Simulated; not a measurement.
Computed results, one entry a study.

**Stack of 2H-WOS under Ti2NF2 MXene, upper layer turned by 180° in a perpendicular field**

The cell holds 8 atoms: 1 S, 1 W, 1 O, 2 F, 2 Ti and 1 N. Cell: a = 3.009 Å, b = 3.009 Å, c = 27.970 Å, α = 90.0°, β = 90.0°, γ = 120.0°. Regions: layer 1: 2H-WOS, 3 atoms (1 S, 1 W and 1 O); layer 2: Ti2NF2 MXene, 5 atoms (2 F, 2 Ti and 1 N). Vacuum lies along c.

```
method                                     : plane-wave DFT, PBE-D4, built-in PAW (and 2 further levels or steps)
program                                    : unnamed code
settings of one run                        : cutoff 420 eV, 18×18×1 k-mesh, smearing width 0.05 eV, 2 layers, stack of 2H-WOS under Ti2NF2 MXene, upper layer turned by 180°
cost                                       : 9 runs, 8.7 min in all on 4 threads of Arm Neoverse V1, shared host (the runs of this entry)
notes                                      : The program’s warnings: xc potential rough in thin density. There is no gap over 0.03 eV, with or without the field. The first relaxation ran with spin and lost its moment, and the later runs have none; other magnetic states were not tried. Spin-orbit coupling is left out, which matters for the bands of elements this heavy. The MXene’s terminations sit over the metal atoms of its far layer; the site over carbon or nitrogen, which some compounds prefer, was not run.
gap without field                          : none
work function, upper face                  : 4.44 eV
step between the vacuum levels             : 1.14 eV
equivalent conductor thickness, atoms held : 10.9 Å
```

The induced dipole equals that of a perfect conductor 10.88 Å thick, while the outer atoms lie 9.97 Å apart. The two faces differ: the vacuum level above lies 1.14 eV higher than the one below.

[Logs are printed without paths, hosts, clocks, repeated set-up lines and the standing remarks that a program may print on its own settings, such as how far it seeks lower states.]

[Hosts, paths, dates, database ids (printed as entryN), source tags and the programs' standing remarks are cut or masked in the printed files.]

[Maps of the electrostatic potential energy from the program leave out the sawtooth potential of an applied field or a dipole correction, so their vacuum need not be flat; planar profiles and work functions include it.]
